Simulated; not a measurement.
# SrZrO3 (model cell, started as cubic perovskite with Zr in the octahedra): a soft mode frozen in, part 2 of 3

Which phase does SrZrO3 (model cell, started as cubic perovskite with Zr in the octahedra) fall into along its unstable mode, and how much energy does it gain?

DFT PBEsol, scalar-relativistic, plane waves, PAW; PAW set soft_1.

So far, highest frequency on the path or at a solved wavevector (cm⁻¹): step 2 (response at finite wavevector) 851. Also lowest frequency on the path (cm⁻¹): step 2 -183.

The structure was built from a prototype and need not be the compound's stable phase.

## (4) The mode frozen in, largest atomic shift 0.45 Å

The atoms are moved along the unstable eigenvector, the largest shift by 0.45 Å, with the cell fixed.

input.yaml

```yaml
crystal:
  lattice:
    - [4.1298466918, 4.1298466918, 0.0]
    - [4.1298466918, 0.0, 4.1298466918]
    - [4.1298466918, 0.0, -4.1298466918]
  atoms:
    - { symbol: Sr, position: [0.0, 0.5, 0.5] }
    - { symbol: Sr, position: [0.0, 0.0, 1.0] }
    - { symbol: Zr, position: [0.5, 0.25, 0.75] }
    - { symbol: Zr, position: [0.5, 0.75, 0.25] }
    - { symbol: O, position: [0.5, 0.4455185587, 0.4455185587] }
    - { symbol: O, position: [0.5, 0.0544814413, 0.0544814413] }
    - { symbol: O, position: [0.0, 0.5, 0.0] }
    - { symbol: O, position: [0.0, 0.0, 0.5] }
    - { symbol: O, position: [0.5, 0.5544814413, -0.0544814413] }
    - { symbol: O, position: [0.5, -0.0544814413, 0.5544814413] }
kpoints:
  mp_grid: { grid: [6, 6, 6] }
hamiltonian:
  xc: pbesol
  pseudopotentials: { kind: paw, paw: { folder: soft_1 }, xc_functional: pbe }
scf:
  occupations: { method: gaussian, width: 0.02 }
output:
  forces: true
  stress: true
  eigenvalues: true
```

Run with:

```
dft run input.yaml --threads 4 --pin off --max-ram 16384MiB --backend cpu --events-out ev --progress --plain --runs-dir out
```

Numbers of over 12 decimals in the logs are rounded to 6 here.

What it wrote:

```text
[...]
Crystal: 10 atoms, lattice volume = 140.874 Å³
Basis set: ecut = 420 eV, 2733 PW (Γ), exchange–correlation on 80×80×80 points (8 copies of the dense FFT grid, shifted against one another)
Bands: 50, of which v1, the nominal top of the filled ones, is band 40 counted from 1 (39 counted from 0)
Symmetry: 16 space group operations
[...]
k-points: 30 of 216
[...]
k-point 0: bands = [... 36 lower, 8.5744, 8.5744, 8.6390, 8.6390, 12.3297, 12.3297, 12.5400, 13.5388, ... 4 higher]
  k-point 1: bands = [... 36 lower, 8.4412, 8.4523, 8.5642, 8.6161, 12.5863, 12.5972, 12.8025, 13.9535, ... 4 higher]
  k-point 2: bands = [... 36 lower, 8.2336, 8.3936, 8.4178, 8.5062, 13.2167, 13.2558, 13.3790, 14.4718, ... 4 higher]
  k-point 29: bands = [... 36 lower, 8.0853, 8.5324, 8.5324, 8.5861, 12.8378, 14.0718, 14.0718, 14.5484, ... 4 higher]
[key lines of the parts left out:]
SCF converged after 9 iterations
Free energy (F): -18625.103169 eV
Fermi energy:    10.529866 eV
P = ⅓ Tr σ = -3.4286 GPa (-34.286 kbar)
```

It took 4.2 s on 4 threads of Arm Neoverse V1, shared host; peak memory 0.55 GiB.

This step gave:

| Item | Value |
| --- | --- |
| pressure | -3.429 GPa |
| gap on the k-mesh | 3.600 eV |
| energy from the undistorted cell | -38.40 meV/atom |

The energy, extrapolated to zero smearing, is -38.40 meV/atom against the undistorted cell.

The run ends at a pressure of -3.43 GPa, with forces up to 0.017 eV/Å.

## (5) Energy along the mode, all amplitudes (two of the runs are shown above)

An imaginary frequency means negative curvature, so the energy should fall and then rise again as anharmonic terms take over.

Numbers from this step:

| Item | Value |
| --- | --- |
| depth at the lowest point sampled | 38.40 meV/atom |
| largest atomic shift at that point | 0.45 Å |

Energy from the parent against largest atomic shift:

| largest atomic shift (Å) | energy from the parent (meV/atom) |
| --- | --- |
| 0.000 | 0 |
| 0.040 | -0.626 |
| 0.080 | -2.47 |
| 0.140 | -7.27 |
| 0.220 | -16.4 |
| 0.320 | -29.1 |
| 0.450 | -38.4 |
| 0.600 | -20.6 |

Displacement at unit largest shift by atom:

| atom | x (Å) | y (Å) | z (Å) | size |
| --- | --- | --- | --- | --- |
| Sr1 | 0.00 | 0.00 | 0.00 | 0.00 |
| Sr2 | 0.00 | 0.00 | 0.00 | 0.00 |
| Zr3 | 0.00 | 0.00 | 0.00 | 0.00 |
| Zr4 | 0.00 | 0.00 | 0.00 | 0.00 |
| O5 | -1.00 | 0.00 | 0.00 | 1.00 |
| O6 | 1.00 | 0.00 | 0.00 | 1.00 |
| O7 | 0.00 | 0.00 | 0.00 | 0.00 |
| O8 | 0.00 | 0.00 | 0.00 | 0.00 |
| O9 | 0.00 | 0.00 | 1.00 | 1.00 |
| O10 | 0.00 | 0.00 | -1.00 | 1.00 |

The lowest of the steps tried is at 0.45 Å, 38.4 meV/atom below the parent; the bottom of the well need not coincide with a step.

## (6) Relaxing from the distorted cell

Starting from the lowest point found, all atoms and the cell are let go, so that strain and other modes of the same symmetry can join in.

input.yaml: that of step 4 with these lines changed.

```diff
@@ -22,3 +22,3 @@
 scf:
-  occupations: { method: gaussian, width: 0.02 }
+  occupations: { method: fixed }
 output:
@@ -27 +27,6 @@
   eigenvalues: true
+relax:
+  adjacent_minimum: "off"
+  f_tol: 0.002
+  max_steps: 120
+  cell: { stress_tol: 0.03 }
```

What it wrote:

```text
[...]
Crystal: 10 atoms, lattice volume = 140.874 Å³
Basis set: ecut = 420 eV, 2733 PW (Γ), exchange–correlation on 80×80×80 points (8 copies of the dense FFT grid, shifted against one another)
Bands: 50, of which v1, the nominal top of the filled ones, is band 40 counted from 1 (39 counted from 0)
Symmetry: 16 space group operations
[...]
k-points: 30 of 216
[...]
SCF iter   1: F=—  HF=-18625.654363 eV  |F-HF|=—  |Δ(HF+E_count)|=         —  Δρ=5.79e-2  dr2=3.37e0  ethr=3.10e-3  ⟨swp⟩=5.6  Hψ=6294  notcnv=0  defer=201
[...]
SCF iter   9: F=-18625.103169 eV  HF=-18625.103169 eV  |F-HF|=4.33e-9  |Δ(HF+E_count)|=   1.31e-7  Δρ=2.97e-6  dr2=1.21e-8  ethr=1.25e-10  ⟨swp⟩=19.2  Hψ=10607  notcnv=0
SCF 1 converged in 9 iterations: F = -18625.103169 eV  dr2 = 1.21e-8
[...]
relax step   1: F+E_penalty+E_count = -18625.10316919 eV  Δ(F+E_penalty+E_count) = +0.000e0 eV  max|allowed force component| = 1.743e-2 eV/Å  Δτ_max = 0.0000 Å  P = -3.429 GPa  Ω = 140.874 Å³  (9 SCF iters, dr2 threshold 1.00e-7 eV, accepted)
Crystal: 10 atoms, lattice volume = 135.515 Å³
Basis set: ecut = 420 eV, 2677 PW (Γ), exchange–correlation on 80×80×80 points (8 copies of the dense FFT grid, shifted against one another)
[...]
iter 1 solved again at ethr=2.66e-5 eV; its pass at ethr=3.10e-3 eV (dr2=2.13e-2 eV) is discarded
[...]
SCF iter   6: F=-18625.179805 eV  HF=-18625.179805 eV  |F-HF|=2.68e-7  |Δ(HF+E_count)|=   6.88e-6  Δρ=3.04e-5  dr2=8.03e-7  ethr=1.25e-9  ⟨swp⟩=16.0  Hψ=11014  notcnv=0
SCF 2 converged in 6 iterations: F = -18625.179805 eV  dr2 = 8.03e-7
[...]
relax step   2: F+E_penalty+E_count = -18625.17980505 eV  Δ(F+E_penalty+E_count) = -7.664e-2 eV  max|allowed force component| = 1.931e-2 eV/Å  Δτ_max = 0.0497 Å  P = +2.033 GPa  Ω = 135.515 Å³  energy of the carried Pulay correction = +1.074e-2 eV  (6 SCF iters, dr2 threshold 1.00e-6 eV, accepted)
Crystal: 10 atoms, lattice volume = 136.985 Å³
Basis set: ecut = 420 eV, 2709 PW (Γ), exchange–correlation on 80×80×80 points (8 copies of the dense FFT grid, shifted against one another)
[...]
SCF iter   5: F=-18625.187611 eV  HF=-18625.187611 eV  |F-HF|=2.79e-7  |Δ(HF+E_count)|=   1.29e-6  Δρ=2.04e-5  dr2=4.41e-7  ethr=1.25e-9  ⟨swp⟩=14.8  Hψ=9764  notcnv=0
SCF 3 converged in 5 iterations: F = -18625.187611 eV  dr2 = 4.41e-7
relax step   3: F+E_penalty+E_count = -18625.18761054 eV  Δ(F+E_penalty+E_count) = -7.805e-3 eV  max|allowed force component| = 3.954e-3 eV/Å  Δτ_max = 0.0008 Å  P = +0.118 GPa  Ω = 136.985 Å³  energy of the carried Pulay correction = +7.753e-3 eV  (5 SCF iters, dr2 threshold 1.00e-6 eV, accepted)
[...]
relax step   4: F+E_penalty+E_count = -18625.18784959 eV  Δ(F+E_penalty+E_count) = -2.391e-4 eV  max|allowed force component| = 9.073e-3 eV/Å  Δτ_max = 0.0008 Å  P = +0.025 GPa  Ω = 137.038 Å³  energy of the carried Pulay correction = +7.646e-3 eV  (4 SCF iters, dr2 threshold 6.51e-7 eV, accepted)
[...]
relax step   5: F+E_penalty+E_count = -18625.18786488 eV  Δ(F+E_penalty+E_count) = -1.529e-5 eV  max|allowed force component| = 2.638e-3 eV/Å  Δτ_max = 0.0025 Å  P = -0.028 GPa  Ω = 137.052 Å³  energy of the carried Pulay correction = +7.618e-3 eV  (5 SCF iters, dr2 threshold 1.67e-8 eV, accepted)
[...]
relax step   6: F+E_penalty+E_count = -18625.18789178 eV  Δ(F+E_penalty+E_count) = -2.690e-5 eV  max|allowed force component| = 1.309e-5 eV/Å  Δτ_max = 0.0008 Å  P = -0.001 GPa  Ω = 137.042 Å³  energy of the carried Pulay correction = +7.638e-3 eV  (5 SCF iters, dr2 threshold 7.39e-9 eV, accepted)
[...]
relax step   7: F+E_penalty+E_count = -18625.18220258 eV  Δ(F+E_penalty+E_count) = +5.689e-3 eV  max|allowed force component| = 1.539e-4 eV/Å  Δτ_max = 0.0000 Å  P = -0.089 GPa  Ω = 137.042 Å³  stress off target by 1.23e-1 GPa  SCF on the basis re-selected at this cell (its energy is not comparable with the rows above)  (6 SCF iters)
[...]
relax step   8: F+E_penalty+E_count = -18625.18241830 eV  Δ(F+E_penalty+E_count) = -2.157e-4 eV  max|allowed force component| = 1.418e-6 eV/Å  Δτ_max = 0.0010 Å  P = -0.000 GPa  Ω = 136.954 Å³  energy of the carried Pulay correction = +1.757e-4 eV  (4 SCF iters, dr2 threshold 3.77e-8 eV, accepted)
[...]
SCF iter   1: F=—  HF=-18625.182273 eV  |F-HF|=—  |Δ(HF+E_count)|=         —  Δρ=5.08e-6  dr2=2.23e-8  ethr=3.63e-7  ⟨swp⟩=4.0  Hψ=10720  notcnv=0  defer=238
eigensolver tolerance schedule: the retry pair's looser diagonalisation over-reported the residual by 13013.14 of it (diagonalisation noise at an unbounded share of the residual, at the tolerance the schedule requests for it); recorded, not acted on — ethr = c·dr2/N_el stays at c = 1.0e-1
[...]
SCF iter   2: F=—  HF=-18625.182273 eV  |F-HF|=—  |Δ(HF+E_count)|=   2.46e-8  Δρ=3.17e-6  dr2=7.53e-9  ethr=2.79e-11  ⟨swp⟩=3.9  Hψ=4037  notcnv=0  defer=233
[...]
SCF iter   5: F=-18625.182273 eV  HF=-18625.182273 eV  |F-HF|=0.00e0  |Δ(HF+E_count)|=  7.28e-12  Δρ=1.29e-7  dr2=8.34e-12  ethr=1.00e-12  ⟨swp⟩=19.3  Hψ=10406  notcnv=0
SCF 9 converged in 5 iterations: F = -18625.182273 eV  dr2 = 8.34e-12
relax step   9: F+E_penalty+E_count = -18625.18227309 eV  Δ(F+E_penalty+E_count) = +1.452e-4 eV  max|allowed force component| = 1.361e-5 eV/Å  Δτ_max = 0.0000 Å  P = -0.002 GPa  Ω = 136.954 Å³  stress off target by 2.34e-3 GPa  SCF on the basis re-selected at this cell (its energy is not comparable with the rows above)  (5 SCF iters)
[...]
SCF converged after 5 iterations
Free energy (F): -18625.182273 eV
[...]
Internal energy: -18625.182273 eV  (E = F + TS)
E sigma→0 (E₀):  -18625.182273 eV
Fermi energy:    9.012130 eV
[...]
--- Forces (eV/Å), atoms counted from 1 ---
  atom   1  Sr     0.00000000     0.00000000     0.00000000
  atom   2  Sr     0.00000000     0.00000000     0.00000000
  atom   3  Zr    -0.00000000     0.00000000    -0.00000000
  atom   4  Zr    -0.00000000    -0.00000000     0.00000000
  atom   5  O      0.00001361     0.00000000     0.00000000
  atom   6  O     -0.00001361     0.00000000     0.00000000
  atom   7  O      0.00000000     0.00000000     0.00000000
  atom   8  O      0.00000000     0.00000000     0.00000000
  atom   9  O      0.00000000    -0.00000000    -0.00001361
  atom  10  O      0.00000000     0.00000000     0.00001361
  max |Σ_I F_I| component: 1.30e-18 eV/Å
--- Stress (GPa, compression-positive) ---
       -0.002337       0.000000       0.000000
        0.000000      -0.000498       0.000000
        0.000000       0.000000      -0.002337
  P = ⅓ Tr σ = -0.0017 GPa (-0.017 kbar)
--- Band table (eV; the first three rows and the last of 30) ---
  k-point 0: bands = [... 36 lower, 8.9170, 8.9170, 8.9768, 8.9768, 12.7256, 12.7256, 13.0948, 14.0619, ... 6 higher]
  k-point 1: bands = [... 36 lower, 8.7722, 8.8473, 8.8523, 8.9219, 12.9769, 12.9841, 13.3610, 14.4778, ... 6 higher]
  k-point 2: bands = [... 36 lower, 8.5507, 8.7130, 8.7817, 8.8909, 13.5947, 13.6477, 13.9370, 14.9148, ... 6 higher]
  k-point 29: bands = [... 36 lower, 8.3926, 8.8698, 8.9571, 8.9571, 13.3576, 14.4200, 14.4200, 15.0033, ... 6 higher]
--- Relaxed structure (7 steps of the walk, 7 accepted, 2 SCFs on fresh bases) ---
  F+E_penalty+E_count = -18625.18227309 eV   max|allowed force component| = 1.361e-5 eV/Å   (the final SCF, on the basis selected at the relaxed cell)
  cell:  # Å, volume = 136.9537 Å³
    - [4.056287, 4.161851, 0]
    - [4.056287, 0.0, 4.056287]
    - [4.056287, 0.0, -4.056287]
  atoms:
    - { symbol: Sr, position: [0, 0.5, 0.5] }
    - { symbol: Sr, position: [0, 0.0, 1.0] }
    - { symbol: Zr, position: [0.5, 0.250000, 0.750000] }
    - { symbol: Zr, position: [0.5, 0.750000, 0.250000] }
    - { symbol: O, position: [0.5, 0.439356, 0.439356] }
    - { symbol: O, position: [0.5, 0.060644, 0.060644] }
    - { symbol: O, position: [0, 0.5, 0.0] }
    - { symbol: O, position: [0, 0.0, 0.5] }
    - { symbol: O, position: [0.5, 0.560644, -0.060644] }
    - { symbol: O, position: [0.5, -0.060644, 0.560644] }
```

Run time: 32 s. Hardware: 4 threads; peak memory 0.58 GiB; 2.1 min of CPU time.

Step by step:

| step | energy less that of the first step (eV) | largest force component (eV/Å) | pressure (GPa) | volume (Å³) |
| --- | --- | --- | --- | --- |
| 1 | 0.0000 | 0.0174 | -3.43 | 140.87 |
| 2 | -0.0766 | 0.0193 | 2.03 | 135.52 |
| 3 | -0.0844 | 0.0040 | 0.12 | 136.98 |
| 4 | -0.0847 | 0.0091 | 0.03 | 137.04 |
| 5 | -0.0847 | 0.0026 | -0.03 | 137.05 |
| 6 | -0.0847 | 0.0000 | 0.00 | 137.04 |
| 7* | -0.0790 | 0.0002 | -0.09 | 137.04 |
| 8 | -0.0792 | 0.0000 | 0.00 | 136.95 |
| 9* | -0.0791 | 0.0000 | 0.00 | 136.95 |

Relaxation steps marked * repeat the geometry before them on a plane-wave basis chosen anew for their cell, so energy and pressure can jump there.

Forces are held to the 16 operations that the run works with; a distortion that breaks them can't arise in this run.

```
conventional cell, symmetrised  before  after  change
                         a (Å)   5.840  5.736  -1.8 %
                         b (Å)   5.840  5.736  -1.8 %
                         c (Å)   8.260  8.324  +0.8 %
              volume (Å³/atom)   14.09  13.70  -2.8 %
```

The atoms that moved most (Å, as changes of fractional coordinates times the final cell):

```
atom      dx     dy      dz  length
  O6   0.050  0.000   0.000   0.050
  O9   0.000  0.000   0.050   0.050
 O10   0.000  0.000  -0.050   0.050
  O5  -0.050  0.000   0.000   0.050
```

Final coordinates:

```cif
data_structure
_symmetry_space_group_name_H-M 'P 1'
_symmetry_Int_Tables_number 1
_cell_length_a 5.8116
_cell_length_b 5.7365
_cell_length_c 5.7365
_cell_angle_alpha 90.000
_cell_angle_beta 60.427
_cell_angle_gamma 60.427
_cell_volume 136.95
loop_
_atom_site_label
_atom_site_type_symbol
_atom_site_fract_x
_atom_site_fract_y
_atom_site_fract_z
_atom_site_occupancy
Sr1 Sr 0.00000 0.50000 0.50000 1
Sr2 Sr 0.00000 0.00000 0.00000 1
Zr3 Zr 0.50000 0.25000 0.75000 1
Zr4 Zr 0.50000 0.75000 0.25000 1
O5 O 0.50000 0.43936 0.43936 1
O6 O 0.50000 0.06064 0.06064 1
O7 O 0.00000 0.50000 0.00000 1
O8 O 0.00000 0.00000 0.50000 1
O9 O 0.50000 0.56064 0.93936 1
O10 O 0.50000 0.93936 0.56064 1
```

Numbers from this step:

| Property | Result |
| --- | --- |
| pressure | -0.001724 GPa |
| gap on the k-mesh | 3.713 eV |
| volume per atom | 13.70 Å³ |

The distorted start has space group I4/mcm; the relaxation ends in I4/mcm.

## (7) The new phase in its own primitive cell

The relaxed structure is symmetrised, reduced to its primitive cell and relaxed tightly, as its phonons need.

input.yaml, the sections that differ from step 6:

```yaml
crystal:
  lattice:
    - [-2.8682277772, 2.8682277772, 4.1618506119]
    - [2.8682277772, -2.8682277772, 4.1618506119]
    - [2.8682277772, 2.8682277772, -4.1618506119]
  atoms:
    - { symbol: Sr, position: [0.25, 0.75, 0.5] }
    - { symbol: Sr, position: [0.75, 0.25, 0.5] }
    - { symbol: Zr, position: [0.0, 0.0, 0.0] }
    - { symbol: Zr, position: [0.5, 0.5, 0.0] }
    - { symbol: O, position: [0.31064376, 0.81064376, 0.1212875201] }
    - { symbol: O, position: [0.68935624, 0.18935624, 0.8787124799] }
    - { symbol: O, position: [0.75, 0.75, 0.0] }
    - { symbol: O, position: [0.25, 0.25, 0.0] }
    - { symbol: O, position: [0.81064376, 0.68935624, 0.5] }
    - { symbol: O, position: [0.18935624, 0.31064376, 0.5] }
relax:
  adjacent_minimum: "off"
  f_tol: 0.001
  max_steps: 60
  cell: { stress_tol: 0.01 }
# kpoints, hamiltonian, scf, output: as in step 6
```

What it wrote:

```text
[...]
Crystal: 10 atoms, lattice volume = 136.954 Å³
Basis set: ecut = 420 eV, 2693 PW (Γ), exchange–correlation on 80×80×80 points (8 copies of the dense FFT grid, shifted against one another)
Bands: 50, of which v1, the nominal top of the filled ones, is band 40 counted from 1 (39 counted from 0)
Symmetry: 16 space group operations
[...]
k-points: 30 of 216
[...]
- { symbol: Zr, position: [0.0, 0.0, 0.0] }
    - { symbol: Zr, position: [0.500000, 0.500000, 0.0] }
    - { symbol: O, position: [0.310644, 0.810644, 0.121288] }
    - { symbol: O, position: [0.689356239975, 0.189356239975, 0.87871247995] }
    - { symbol: O, position: [0.750000, 0.750000, 0.0] }
    - { symbol: O, position: [0.250000, 0.250000, 0.0] }
    - { symbol: O, position: [0.810644, 0.689356, 0.5] }
    - { symbol: O, position: [0.189356, 0.310643760025, 0.5] }
[key lines of the parts left out:]
SCF converged after 6 iterations
Free energy (F): -18625.182273 eV
Fermi energy:    9.012130 eV
P = ⅓ Tr σ = -0.0017 GPa (-0.017 kbar)
```

Elapsed: 8.8 s, on 4 threads; peak memory 0.57 GiB.

Little changed from the start: no atom moved by 0.005 Å and no cell edge by 0.1 %.

Numbers from this step:

```
pressure           : -0.001725 GPa
direct gap on mesh : 3.749 eV
```

The largest force component left is 0.0097 meV/Å and the pressure is -0.002 GPa, within the tolerances set. The cell now holds 13.70 Å³/atom.

(Part 2 of 3 ends here.)

[Logs are printed without paths, hosts, clocks, repeated set-up lines and the standing remarks that a program may print on its own settings, such as how far it seeks lower states.]

[Hosts, paths, dates, database ids (printed as entryN), source tags and the programs' standing remarks are cut or masked in the printed files.]
